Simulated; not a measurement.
# 1T-MnSe2 monolayer in a perpendicular field, part 2 of 3

Aim: how the 1T-MnSe2 monolayer screens a field along its normal, and what the field does to its bands. A positive field points along +c.

Plane-wave DFT, PBE-D3(BJ), built-in PAW.

So far. Step 2 (Relaxing the slab): The lattice constant a goes from 3.490 to 3.410 Å.

## 3. Atoms held, field 0

A sawtooth potential applies the field, turning back in the middle of the vacuum. With the dipole correction the typed value is the field outside the slab. The induced dipole is small, so the SCF threshold is tight.

The cell differs from the one that the last finished run ended in (c 36.761 → 20.919 Å).

input.yaml

```yaml
crystal:
  lattice:
    - [3.4096000102, 0.0, 0.0]
    - [-1.7048000051, 2.9528002256, 0.0]
    - [0.0, 0.0, 20.9193174583]
  atoms:
    - { symbol: Se, position: [0.6666666667, 0.3333333333, 0.4302243617], spin: -0.06 }
    - { symbol: Mn, position: [0.0, 0.0, 0.5], spin: 2.68 }
    - { symbol: Se, position: [0.3333333333, 0.6666666667, 0.5697756383], spin: -0.06 }
magnetization:
  spin_polarized: true
kpoints:
  mp_grid: { grid: [18, 18, 1] }
  band_path:
    path: [[0, 0, 0], [0.5, 0, 0], [0.33333333, 0.33333333, 0], [0, 0, 0]]
    npoints: 16
hamiltonian:
  xc: pbe
  dispersion: d3bj
scf:
  occupations: { method: fermi_dirac, width: 0.05 }
  convergence: { dr2_threshold: 1.0e-10 }
efield:
  axis: 3
  dipole_correction: true
  ramp_position: 0.97
  ramp_width: 0.06
  amplitude: 0
output:
  dos: { projected: true, e_range: [-6, 5] }
  bader: true
  write_potential: true
  write_density: true
  volumetric_format: npy
  elf: true
```

Run with:

```sh
$ dft run input.yaml --threads 4 --pin off --max-ram 6144MiB --backend cpu --events-out ev --progress --plain --runs-dir out
```

Numbers of over 12 decimals in the logs are rounded to 6 here.

Output:

```text
[...]
Crystal: 3 atoms, lattice volume = 210.613 Å³
Basis set: ecut = 420 eV, 4089 PW (Γ)
Bands: 30, of which v1, the nominal top of the filled ones, is band 24 counted from 1 (23 counted from 0)
Symmetry: 6 space group operations
k-points: 37 of 324 (time reversal used)
[...]
Starting moments: Σ|m| = 2.8 μB on 3 of 3 sites
[...]
SCF iter   1: F=—  HF=-14837.847530 eV  |F-HF|=—  |Δ(HF+E_count)|=         —  Δρ=1.43e-2 (↑1.35e-2 ↓1.43e-2)  dr2=8.55e-1  dr2_m=2.53e-1  M=2.661 μB ∫|m|=3.078 μB  β_m=1.00  ethr=1.73e-3  p=0.000 e·Å  D=5.28e-14 V/Å  ΔV_dip=-0.00 eV  dr2_dipole=6.71e-10  V_vac-E_F(+/−)=5.41/5.41 eV  ⟨swp⟩=1.0  Hψ=14140  notcnv=0
[...]
efield: sawtooth ramp at fractional position 0.9700 (set: `efield.ramp_position`, or a place that a band, a saddle search or an elastic batch's reference lends), width 0.0600; the density the first Hamiltonian is built on has a dipole p = 0.000 e·Å; the dipole correction subtracts the counter field D = 5.28e-14 V/Å, which shifts the + side's vacuum level by -0.00 eV against the − side's; the planar-averaged density in the ramp window peaks in size at 9.2e-6 e/Å³
[...]
SCF iter   2: F=—  HF=-14838.308371 eV  |F-HF|=—  |Δ(HF+E_count)|=   4.61e-1  Δρ=5.01e-3 (↑4.75e-3 ↓5.01e-3)  dr2=1.30e-1  dr2_m=6.01e-3  M=2.690 μB ∫|m|=3.154 μB  β_m=0.37  ethr=1.73e-3  p=0.000 e·Å  D=3.13e-6 V/Å  ΔV_dip=-0.00 eV  dr2_dipole=1.79e-11  V_vac-E_F(+/−)=4.86/4.86 eV  ⟨swp⟩=3.4  Hψ=4218  notcnv=0  defer=13
density mixer auto → msr1: a metal under ldos (density of states about μ 0.81 of a free-electron gas's, 14 screened modes)
SCF iter   3: F=—  HF=-14838.874471 eV  |F-HF|=—  |Δ(HF+E_count)|=   5.66e-1  Δρ=2.86e-3 (↑2.85e-3 ↓2.86e-3)  dr2=2.60e-2  dr2_m=6.06e-3  M=2.704 μB ∫|m|=3.152 μB  β_m=0.61  ethr=2.77e-4  p=-0.000 e·Å  D=-2.57e-6 V/Å  ΔV_dip=0.00 eV  dr2_dipole=5.32e-10  V_vac-E_F(+/−)=4.78/4.78 eV  ⟨swp⟩=3.2  Hψ=3577  notcnv=0  defer=33
[...]
SCF iter  12: F=-14839.149468 eV  HF=-14839.149468 eV  |F-HF|=3.64e-12  |Δ(HF+E_count)|=  9.09e-12  Δρ=2.51e-8 (↑1.88e-8 ↓2.51e-8)  dr2=3.70e-12  dr2_m=4.33e-13  M=2.708 μB ∫|m|=3.081 μB  ethr=1.00e-12  p=-0.000 e·Å  D=-1.35e-8 V/Å  ΔV_dip=0.00 eV  dr2_dipole=4.40e-15  V_vac-E_F(+/−)=5.04/5.04 eV  ⟨swp⟩=5.6  Hψ=7193  notcnv=0
SCF 1 converged in 12 iterations: F = -14839.149468 eV  dr2 = 3.70e-12
[...]
NSCF: frozen V_eff on 49 k-points
efield: sawtooth ramp at fractional position 0.9700 (kept from the solve that this one continues, or follows in the run), width 0.0600; the density the first Hamiltonian is built on has a dipole p = -0.000 e·Å; the dipole correction subtracts the counter field D = -1.35e-8 V/Å, which shifts the + side's vacuum level by +0.00 eV against the − side's; the planar-averaged density in the ramp window peaks in size at 8.8e-6 e/Å³
SCF converged after 12 iterations
Magnetization: 2.7085 μB (24.8542 up, 22.1458 down)
Absolute magnetization: 3.0740 μB (∫|ρ↑−ρ↓|, with the PAW one-centre terms)
[...]
Per-site moments (μB) at R_I (Å): [(-0.058368, 1.010897), (2.688388, 1.010897), (-0.058368, 1.010897)]
Free energy (F): -14839.149468 eV
[...]
Internal energy: -14839.140403 eV  (E = F + TS)
E sigma→0 (E₀):  -14839.144935 eV
Entropy (-TS):   -0.009064 eV (-3.021 meV/atom)
Fermi energy:    -0.590054 eV
Dipole field:    D = 0.000000 V/Å  (p = 0.000000 e·Å, saw-weighted, corrected)
Work function:   Φ+ = 5.0370 eV   Φ− = 5.0370 eV
Levels:          The Fermi level and band energies are counted from a zero that moves with the ramp; work functions are not
[...]
--- Band table (eV; the first three rows and the last of 74) ---
  k-point 0 ↑: bands = [... 20 lower, -3.1265, -2.6062, -2.2400, -0.0748, -0.0748, 1.5958, 1.5958, 3.6672, ... 2 higher]
  k-point 1 ↑: bands = [... 20 lower, -3.1509, -2.6303, -2.1570, -0.2782, -0.1099, 1.3479, 1.5527, 3.7455, ... 2 higher]
  k-point 2 ↑: bands = [... 20 lower, -3.2161, -2.7046, -1.9633, -0.7490, -0.2212, 0.7913, 1.4481, 3.9468, ... 2 higher]
  k-point 36 ↓: bands = [... 20 lower, -3.1558, -3.1558, 0.2050, 0.4923, 0.4923, 1.2977, 1.2977, 5.6973, ... 2 higher]
--- Bader charges: 3 sites ---
  site symbol  charge [e]  shift [e]    m [muB]
     0     Se     -0.4843     0.0010    -0.0582
     1     Mn      0.9686     0.0020     2.8249
     2     Se     -0.4843     0.0010    -0.0582
  estimated error of the sums over rays = 6.9e-4 e
```

It took 15 s on 4 threads of Intel Xeon 6975P-C (Granite Rapids), shared host; peak memory 0.94 GiB; 59 s of CPU time.

The column dr2 measures how far the density is from self-consistency, as an energy; F and HF (Harris–Foulkes) agree once it is small.

This step gave:

* energy at zero smearing: -14839.1449 eV
* total moment: 2.708 μB
* site moments: -0.05837, 2.688, -0.05837 μB
* work function, upper face: 5.037 eV
* dipole along the normal: 8.55e-8 e·Å

Running mean over a fixed 2.8 Å (it still follows the layers) of the planar mean; the ramp of the sawtooth is left out. Table of electron's electrostatic potential energy less the Fermi level by z:

z (Å), electron's electrostatic potential energy less the Fermi level (eV) and a bar from the least value:
```
     2.91       5.04 ##############################
     3.34       5.04 ##############################
     3.78       5.04 ##############################
     4.07       5.04 ##############################
     4.50       5.04 ##############################
     4.94       5.03 ##############################
     5.38       5.03 ##############################
     5.81       5.01 ##############################
     6.10       4.97 ##############################
     6.54       4.79 #############################
     6.97       4.12 ############################
     7.41       2.81 ########################
     7.84       1.31 #####################
     8.28      -0.30 ################
     8.57      -1.48 #############
     9.01      -3.60 ########
     9.44      -5.64 ###
     9.88      -6.58 #
    10.31      -6.80 
    10.60      -6.80 
    11.04      -6.58 #
    11.48      -5.64 ###
    11.91      -3.60 ########
    12.35      -1.48 #############
    12.64      -0.30 ################
    13.07       1.31 #####################
    13.51       2.81 ########################
    13.95       4.12 ############################
    14.38       4.79 #############################
    14.82       4.97 ##############################
    15.11       5.01 ##############################
    15.54       5.03 ##############################
    15.98       5.03 ##############################
    16.42       5.04 ##############################
    16.85       5.04 ##############################
    17.14       5.04 ##############################
    17.58       5.04 ##############################
    18.01       5.04 ##############################
```

The density of states has structure finer than the step of the table below, so its rows give means over 0.2 eV, whole bins alone (the curve runs from -6 to 1.99 eV). Peaks (eV: height): total -4.90: 7.00, -3.63: 12.0, -2.53: 7.13, -2.31: 6.61, 1.00: 9.01, 1.09: 7.18, 1.25: 12.5; up -4.90: 6.29, -4.57: 3.99, -3.90: 4.76, -3.63: 11.6, -2.31: 4.30, -2.03: 3.46, 1.36: 4.77; down -4.65: 3.30, -3.46: 3.39, -2.53: 5.75, 0.31: 2.99, 1.00: 8.06, 1.09: 6.19, 1.25: 10.8.

Density of states against energy, zero at the Fermi level; means over each step; values in states/eV a cell:

```csv
energy (eV),total,up,down
-5.8,0.753,0.489,0.264
-5.6,1.02,0.566,0.457
-5.4,1.44,0.950,0.488
-5.2,1.35,0.768,0.579
-5.0,2.78,1.97,0.812
-4.8,3.88,2.40,1.48
-4.6,3.74,1.50,2.25
-4.4,2.03,0.502,1.53
-4.2,1.79,0.973,0.812
-4.0,2.88,2.44,0.439
-3.8,1.21,0.821,0.392
-3.6,4.73,4.22,0.516
-3.4,3.43,1.64,1.79
-3.2,2.64,1.18,1.46
-3.0,3.19,1.29,1.90
-2.8,4.01,2.03,1.97
-2.6,4.90,1.75,3.15
-2.4,3.84,2.44,1.40
-2.2,3.93,2.51,1.43
-2.0,3.05,1.99,1.06
-1.8,2.77,1.76,1.01
-1.6,2.77,1.46,1.31
-1.4,3.67,2.46,1.21
-1.2,3.08,2.16,0.926
-1.0,1.43,0.970,0.459
-0.8,1.04,0.771,0.269
-0.6,0.830,0.645,0.186
-0.4,0.594,0.446,0.148
-0.2,0.771,0.360,0.411
0.0,1.12,0.281,0.840
0.2,1.61,0.277,1.34
0.4,2.06,0.683,1.37
0.6,2.14,1.23,0.909
0.8,2.06,1.38,0.682
1.0,6.27,1.01,5.26
1.2,5.47,1.43,4.04
1.4,2.22,2.21,0.0173
1.6,2.23,1.31,0.915
1.8,2.58,0.640,1.94
```

Projected DOS per atom over height of the atomic layer and energy from the Fermi level. Layers: Se Mn Se from below.

Ten even steps from '0' (0.17 states/eV) to '9' (4.56 states/eV), each cell a mean:
```
020
111
191
020
020
010
000
000
101
212
121
141
242
131
121
131
121
101
313
101
000
000
```
Columns: height of the atomic layer (Å) from 9 to 11.9; rows upwards: energy from the Fermi level (eV) from -5.96 to 1.96.

Projected DOS per atom, spin up over height of the atomic layer and energy from the Fermi level. Layers: Se Mn Se from below.

Ten even steps from '0' (0.04 states/eV) to '9' (1.96 states/eV), each cell a mean:
```
101
222
111
121
000
000
000
101
222
242
141
191
161
151
131
282
252
010
323
111
111
000
```
Columns: height of the atomic layer (Å) from 9 to 11.9; rows upwards: energy from the Fermi level (eV) from -5.96 to 1.96.

Projected DOS per atom, spin down over height of the atomic layer and energy from the Fermi level. Layers: Se Mn Se from below.

Ten even steps from '_' (0.03 states/eV) to '@' (4.15 states/eV), each cell a mean:
```
__::__
______
__@@__
__..__
__::__
__..__
______
______
______
..__..
______
..__..
..::..
......
..__..
______
______
..__..
..__..
______
______
______
```
Columns: height of the atomic layer (Å) from 9 to 11.9; rows upwards: energy from the Fermi level (eV) from -5.96 to 1.96.

Deep bands are left out, so band numbers here count from the lowest band kept and differ from the log's. Electronic bands along the path, in eV, zero at the Fermi level; # counts the bands kept:

```csv
point,up #8,up #9,up #10,up #11,down #5,down #6,down #7,down #8
Γ,0.52,0.52,2.19,2.19,0.08,0.08,0.46,0.46
halfway,-1.15,-0.25,0.57,1.80,-1.31,-1.13,0.05,1.13
M,-1.79,-1.51,1.38,1.70,-2.32,-1.50,-0.24,0.90
halfway,-1.73,-1.46,0.80,1.26,-2.55,-2.40,0.44,0.98
K,-1.52,-1.52,0.78,0.78,-2.57,-2.57,0.80,1.08
halfway,-1.21,-0.68,0.77,1.19,-2.11,-1.31,0.44,0.98
Γ,0.52,0.52,2.19,2.19,0.08,0.08,0.46,0.46
```

Spin density in the ca plane at fractional y = 0.000, with atoms of Mn within 0.2 Å of it.

Values in e/Å³, 5 rows by 16 columns, each cell a mean:
```
0.0 0.0 0.0 0.0 0.0 0.0 0.0 0.0 0.9 0.9 0.0 0.0 0.0 0.0 0.0 0.0
0.0 0.0 0.0 0.0 0.0 0.0 0.0 0.0 0.1 0.1 0.0 0.0 0.0 0.0 0.0 0.0
0.0 0.0 0.0 0.0 0.0 0.0 0.0 0.0 0.0 0.0 0.0 0.0 0.0 0.0 0.0 0.0
0.0 0.0 0.0 0.0 0.0 0.0 0.0 0.0 0.1 0.1 0.0 0.0 0.0 0.0 0.0 0.0
0.0 0.0 0.0 0.0 0.0 0.0 0.0 0.0 1.4 1.4 0.0 0.0 0.0 0.0 0.0 0.0
```
Columns run along c (16.0 Å, from fractional 0.08 to 0.85 of the cell), rows up along a (3.4 Å). Atoms in or near the plane, at fractional coordinates: Mn at (0.50, 0.00).

ELF in the ca plane at fractional y = 0.000, with atoms of Mn within 0.2 Å of it. It is the smooth field of the valence electrons, not physical close to the nuclei.

Values, 5 rows by 16 columns, each cell a mean:
```
0.00 0.00 0.00 0.00 0.00 0.01 0.08 0.23 0.41 0.41 0.23 0.08 0.01 0.00 0.00 0.00
0.00 0.00 0.00 0.00 0.00 0.08 0.44 0.63 0.32 0.32 0.63 0.44 0.08 0.00 0.00 0.00
0.00 0.00 0.00 0.00 0.01 0.15 0.62 0.71 0.43 0.43 0.71 0.62 0.15 0.01 0.00 0.00
0.00 0.00 0.00 0.00 0.00 0.05 0.32 0.54 0.29 0.29 0.54 0.32 0.05 0.00 0.00 0.00
0.00 0.00 0.00 0.00 0.00 0.01 0.05 0.16 0.50 0.50 0.16 0.05 0.01 0.00 0.00 0.00
```
Columns run along c (16.0 Å, from fractional 0.08 to 0.85 of the cell), rows up along a (3.4 Å). Atoms in or near the plane, at fractional coordinates: Mn at (0.50, 0.00).

Valence density in the ca plane at fractional y = 0.000, with atoms of Mn within 0.2 Å of it. It is the smooth field of the valence electrons, not physical close to the nuclei.

Ten steps, logarithmic in the rise over the least value, from '0' (0 e/Å³) to '9' (23 e/Å³), each cell a mean:
```
00000000000000000000013798521000000000000000
00000000000000000000112455311100000000000000
00000000000000000001111111111110000000000000
00000000000000000011221111122210000000000000
00000000000000000012221111122211000000000000
00000000000000000011221111122110000000000000
00000000000000000001111233211100000000000000
00000000000000000000112577411000000000000000
00000000000000000000013899621000000000000000
```
Columns run along c (16.0 Å, from fractional 0.08 to 0.85 of the cell), rows up along a (3.4 Å). Atoms in or near the plane, at fractional coordinates: Mn at (0.50, 0.00).

The work function of the upper face is 5.04 eV.

## 4. Single point, field 0.1 V/Å

input.yaml: that of step 3 with these lines changed.

```diff
@@ -27,6 +27,4 @@
   ramp_width: 0.06
-  amplitude: 0
+  amplitude: 0.1
 output:
-  dos: { projected: true, e_range: [-6, 5] }
-  bader: true
   write_potential: true
@@ -34,2 +32 @@
   volumetric_format: npy
-  elf: true
```

Output:

```text
[...]
Crystal: 3 atoms, lattice volume = 210.613 Å³
Basis set: ecut = 420 eV, 4089 PW (Γ)
Bands: 30, of which v1, the nominal top of the filled ones, is band 24 counted from 1 (23 counted from 0)
Symmetry: 6 space group operations
k-points: 37 of 324 (time reversal used)
[...]
Starting moments: Σ|m| = 2.8 μB on 3 of 3 sites
[...]
k-point 1 ↑: bands = [... 20 lower, -3.1514, -2.6310, -2.1573, -0.2787, -0.1104, 1.3474, 1.5522, 3.6420, ... 2 higher]
  k-point 2 ↑: bands = [... 20 lower, -3.2166, -2.7052, -1.9637, -0.7495, -0.2217, 0.7908, 1.4476, 3.8289, ... 2 higher]
  k-point 36 ↓: bands = [... 20 lower, -3.1640, -3.1486, 0.2045, 0.4916, 0.4920, 1.2962, 1.2982, 5.6960, ... 2 higher]
[key lines of the parts left out:]
SCF converged after 12 iterations
Magnetization: 2.7085 μB (24.8542 up, 22.1458 down)
Free energy (F): -14839.150930 eV
Fermi energy:    -0.590549 eV
Dipole field:    D = 0.025130 V/Å  (p = 0.029250 e·Å, saw-weighted, corrected)
```

Elapsed: 11 s, on 4 threads; peak memory 0.95 GiB; 40 s of CPU time.

The dipole is 0.0292 e·Å.

## 5. Atoms held, field -0.1 V/Å

input.yaml: that of step 4 with these lines changed.

```diff
@@ -27,3 +27,3 @@
   ramp_width: 0.06
-  amplitude: 0.1
+  amplitude: -0.1
 output:
```

Output:

```text
[...]
Crystal: 3 atoms, lattice volume = 210.613 Å³
Basis set: ecut = 420 eV, 4089 PW (Γ)
Bands: 30, of which v1, the nominal top of the filled ones, is band 24 counted from 1 (23 counted from 0)
Symmetry: 6 space group operations
k-points: 37 of 324 (time reversal used)
[...]
Starting moments: Σ|m| = 2.8 μB on 3 of 3 sites
[...]
k-point 1 ↑: bands = [... 20 lower, -3.1514, -2.6310, -2.1573, -0.2787, -0.1104, 1.3474, 1.5522, 3.6420, ... 2 higher]
  k-point 2 ↑: bands = [... 20 lower, -3.2166, -2.7052, -1.9637, -0.7495, -0.2217, 0.7908, 1.4476, 3.8289, ... 2 higher]
  k-point 36 ↓: bands = [... 20 lower, -3.1640, -3.1486, 0.2045, 0.4916, 0.4920, 1.2962, 1.2982, 5.6960, ... 2 higher]
[key lines of the parts left out:]
SCF converged after 13 iterations
Magnetization: 2.7085 μB (24.8542 up, 22.1458 down)
Free energy (F): -14839.150930 eV
Fermi energy:    -0.590547 eV
Dipole field:    D = -0.025129 V/Å  (p = -0.029248 e·Å, saw-weighted, corrected)
```

Wall time 10 s (4 threads); peak memory 0.96 GiB; 39 s of CPU time.

The dipole is -0.0292 e·Å.

## 6. Single point, field 0.5 V/Å

input.yaml: that of step 5 with these lines changed.

```diff
@@ -27,3 +27,3 @@
   ramp_width: 0.06
-  amplitude: -0.1
+  amplitude: 0.5
 output:
```

Output:

```text
[...]
Crystal: 3 atoms, lattice volume = 210.613 Å³
Basis set: ecut = 420 eV, 4089 PW (Γ)
Bands: 30, of which v1, the nominal top of the filled ones, is band 24 counted from 1 (23 counted from 0)
Symmetry: 6 space group operations
k-points: 37 of 324 (time reversal used)
[...]
Starting moments: Σ|m| = 2.8 μB on 3 of 3 sites
[...]
k-point 1 ↑: bands = [... 20 lower, -3.1636, -2.6486, -2.1656, -0.2914, -0.1230, 1.3353, 1.5404, 2.5115, ... 2 higher]
  k-point 2 ↑: bands = [... 20 lower, -3.2288, -2.7201, -1.9748, -0.7621, -0.2343, 0.7784, 1.4357, 2.6745, ... 2 higher]
  k-point 36 ↓: bands = [... 20 lower, -3.2066, -3.1300, 0.1922, 0.4784, 0.4805, 1.2803, 1.2902, 5.6642, ... 2 higher]
[key lines of the parts left out:]
SCF converged after 13 iterations
Magnetization: 2.7087 μB (24.8543 up, 22.1457 down)
Free energy (F): -14839.186056 eV
Fermi energy:    -0.602668 eV
Dipole field:    D = 0.125848 V/Å  (p = 0.146477 e·Å, saw-weighted, corrected)
```

The job ended after 12 s (4 threads; peak memory 0.96 GiB; 44 s of CPU time).

The dipole is 0.146 e·Å.

## 7. Single point, field -0.3 V/Å

input.yaml: that of step 6 with these lines changed.

```diff
@@ -27,4 +27,6 @@
   ramp_width: 0.06
-  amplitude: 0.5
+  amplitude: -0.3
 output:
+  dos: { projected: true, e_range: [-6, 5] }
+  bader: true
   write_potential: true
@@ -32 +34,2 @@
   volumetric_format: npy
+  elf: true
```

Output:

```text
[...]
Crystal: 3 atoms, lattice volume = 210.613 Å³
Basis set: ecut = 420 eV, 4089 PW (Γ)
Bands: 30, of which v1, the nominal top of the filled ones, is band 24 counted from 1 (23 counted from 0)
Symmetry: 6 space group operations
k-points: 37 of 324 (time reversal used)
[...]
Starting moments: Σ|m| = 2.8 μB on 3 of 3 sites
[...]
k-point 36 ↓: bands = [... 20 lower, -3.1833, -3.1372, 0.2004, 0.4871, 0.4884, 1.2903, 1.2963, 5.6856, ... 2 higher]
--- Bader charges: 3 sites ---
  site symbol  charge [e]  shift [e]    m [muB]
     0     Se     -0.4676     0.0010    -0.0624
     1     Mn      0.9685     0.0020     2.8250
     2     Se     -0.5010     0.0010    -0.0540
  estimated error of the sums over rays = 6.8e-4 e
[key lines of the parts left out:]
SCF converged after 13 iterations
Magnetization: 2.7085 μB (24.8543 up, 22.1457 down)
Free energy (F): -14839.162632 eV
Fermi energy:    -0.594528 eV
Dipole field:    D = -0.075427 V/Å  (p = -0.087792 e·Å, saw-weighted, corrected)
```

It took 16 s on 4 threads; peak memory 0.95 GiB; 62 s of CPU time.

The dipole is -0.0878 e·Å.

[end of part 2 of 3]

[Logs are printed without paths, hosts, clocks, repeated set-up lines and the standing remarks that a program may print on its own settings, such as how far it seeks lower states.]

[Hosts, paths, dates, database ids (printed as entryN), source tags and the programs' standing remarks are cut or masked in the printed files.]

[Maps of the electrostatic potential energy from the program leave out the sawtooth potential of an applied field or a dipole correction, so their vacuum need not be flat; planar profiles and work functions include it.]

[The density of states shown here was stored with 400 of the rows of the run's finer table, so its peaks can read low, often by over a quarter, or be missed, and its means over a window can be off by a tenth or more.]
